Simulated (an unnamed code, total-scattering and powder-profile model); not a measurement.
## CaTi2Cd2: what the settings do to G(r)

Space group I4/mmm (no. 139), a = 4.4505 Å, c = 11.6719 Å.

| site | atom | x | y | z |
| --- | --- | --- | --- | --- |
| 4d | Cd | 0 | 1/2 | 1/4 |
| 4e | Ti | 0 | 0 | 0.4133 |
| 2a | Ca | 0 | 0 | 0 |

The structure is made up (other elements in a known structure type) and was relaxed with DFT (r2SCAN) in that symmetry; it need not be stable.

Simulated PDF in the usual small-box form: Gaussian pair peaks weighted by bi bj/⟨b⟩² (atomic numbers for X-rays), the baseline −4πρ₀r, resolution damping and a Fourier cut at Qmax. Base settings: X-ray weights (bi = Z), Uiso Cd 0.0086, Ti 0.0118, Ca 0.0134 Å², Qmax 24 Å⁻¹, Qdamp 0.045 Å⁻¹, Qbroad 0.02 Å⁻¹, δ₂ 0 Å², r up to 12.0 Å.

Maxima of clear prominence from the shortest distance on (24 at most), r in Å (G in Å⁻²): 3.09 (3.5), 3.65 (0.3), 4.47 (2.5), 5.33 (0.6), 5.78 (0.5), 6.37 (2.1), 7.05 (1.7), 8.55 (0.2), 9.14 (5.1), 10.01 (1.9), 11.41 (2.7).

Change: Qmax to 16.

Maxima: 3.08 (3.6), 3.65 (0.3), 4.48 (2.4), 5.33 (0.6), 5.78 (0.6), 6.46 (2.2), 7.11 (1.7), 8.57 (0.1), 9.13 (5.1), 10.01 (1.8), 11.39 (2.6). Against the base, the maximum nearest 3.09 Å goes from 3.5 to 3.6 Å⁻² (shells may merge or split there), the r.m.s. of G beyond 8.4 Å goes from 2.15 to 2.15 and the largest change of G is -0.3 Å⁻², at 6.7 Å. Qmax sets the resolution: a lower cut widens all peaks alike and adds ripples of period 2π/Qmax.

Change: Qmax removed.

Maxima: 3.09 (3.5), 3.65 (0.3), 4.47 (2.5), 5.33 (0.6), 5.78 (0.5), 6.37 (2.1), 7.05 (1.7), 8.56 (0.2), 9.14 (5.1), 10.00 (1.9), 11.41 (2.6). Against the base, the maximum nearest 3.09 Å goes from 3.5 to 3.5 Å⁻² (shells may merge or split there), the r.m.s. of G beyond 8.4 Å goes from 2.15 to 2.15 and the largest change of G is -0.0 Å⁻², at 6.7 Å. Qmax sets the resolution: a lower cut widens all peaks alike and adds ripples of period 2π/Qmax.

Change: δ₂ to 3.

Maxima: 3.10 (3.8), 3.66 (0.5), 4.47 (2.9), 5.33 (0.8), 5.78 (0.6), 6.36 (2.2), 7.05 (1.8), 8.55 (0.3), 9.14 (5.2), 10.01 (2.0), 11.42 (2.7). Against the base, the maximum nearest 3.09 Å goes from 3.5 to 3.8 Å⁻² (shells may merge or split there), the r.m.s. of G beyond 8.4 Å goes from 2.15 to 2.17 and the largest change of G is -0.4 Å⁻², at 2.7 Å. δ₂ narrows mostly the nearest peaks, as correlated motion does.

**Question.** One more setting was changed from the base, and the maxima became 3.09 (3.3), 3.65 (0.3), 4.47 (2.2), 5.33 (0.5), 5.78 (0.4), 6.37 (1.7), 7.05 (1.3), 8.55 (0.2), 9.14 (3.1), 10.00 (1.0), 11.40 (1.2). Which, and how?

Against the base, the maximum nearest 3.09 Å goes from 3.5 to 3.3 Å⁻² (shells may merge or split there), the r.m.s. of G beyond 8.4 Å goes from 2.15 to 1.16 and the largest change of G is -2.1 Å⁻², at 9.2 Å. The change: Qdamp to 0.12. Qdamp scales G by exp(−(Qdamp r)²/2), so it lowers the near peaks least.

Measured cost of a run of the study that this comes from (unnamed code, cell relaxation, r2SCAN, CaTi2Cd2, 5 atoms, k-mesh 8×8×8, cutoff 500 eV): 99 s on 4 threads of Arm Neoverse V2, shared host.

[A formula made up here can match a known compound.]
